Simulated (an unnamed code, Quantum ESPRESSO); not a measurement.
## Re (001), hcp: a film clamped to its substrate

A thin film takes the in-plane lattice of its substrate and is free along the normal. How do the free axis and the stress follow the misfit? The strained cell has c along the film normal; unstrained it is a = 2.7502 Å, b = 2.7502 Å, c = 4.4425 Å, α = 90.00°, β = 90.00°, γ = 120.00°, with 2 atoms.

Calculated with Quantum ESPRESSO 7.5, PBEsol, GBRV 1.5 ultrasoft potentials, cutoff 680 eV, Fermi–Dirac smearing 0.05 eV, k-mesh 18×18×10, no spin polarisation, no spin-orbit coupling.

Relaxed positions at 0 %:

```csv
atom,x,y,z
Re,0.3333,0.6667,0.7500
Re,0.6667,0.3333,0.2500
```

```
ε∥ (%)   a (Å)   c (Å)  ε⊥ (%)  σ (GPa, tension positive)
    −3  2.6677  4.5253   1.863                     −29.03
    −2  2.6952  4.4985   1.260                     −18.12
    −1  2.7227  4.4714   0.649                      −8.42
     0  2.7502  4.4425   0.000                      −0.02
     2  2.8052  4.3806  −1.395                      13.46
     3  2.8327  4.3493  −2.098                      18.97
```

**Question.** A film of this kind shows the reflection with d = c/4 at 2θ = 88.585° (Cu Kα1, λ = 1.5406 Å). What are its in-plane strain and stress?

Least squares with y = y0 + y1 ε + y2 ε² (ε in %) gives ε⊥ = −0.006 + (−0.6615) ε + (−0.0129) ε² and σ = −0.01 + (7.963) ε + (−0.561) ε² GPa. The linear terms put the ratio of free to applied strain at −0.662 and the biaxial modulus at 796 GPa.

Bragg's law gives c = 4λ/(2 sin θ) = 4.4123 Å, so ε⊥ = −0.681 %. Solving the quadratic for the root near zero gives ε∥ = 1.00 % and σ = 7.40 GPa. The run was made at +1 % and its stress is 7.25 GPa.

With c as the unique axis, zero normal stress gives ε⊥/ε∥ = −2C13/C33 for relaxed atoms, so 2C13/C33 is about 0.66.

The negative ε² term means that the crystal stiffens in compression and softens in tension.

The same fit over all rows at other levels or in other programs gives the strain ratio = −0.661 with PBEsol (unnamed code).

Wall times in the study that this comes from, which may hold more runs than are used here (cell relaxation, PBEsol, Re, 2 atoms, k-mesh 18×18×10), on shared hosts:

| program | cutoff | hardware | runs | wall time |
| --- | --- | --- | --- | --- |
| unnamed code | 600 eV | 4 threads of Arm Neoverse N1 | 8 | 9.1 to 19 s each |

[Logs are printed without paths, hosts, clocks, repeated set-up lines and the standing remarks that a program may print on its own settings, such as how far it seeks lower states.]
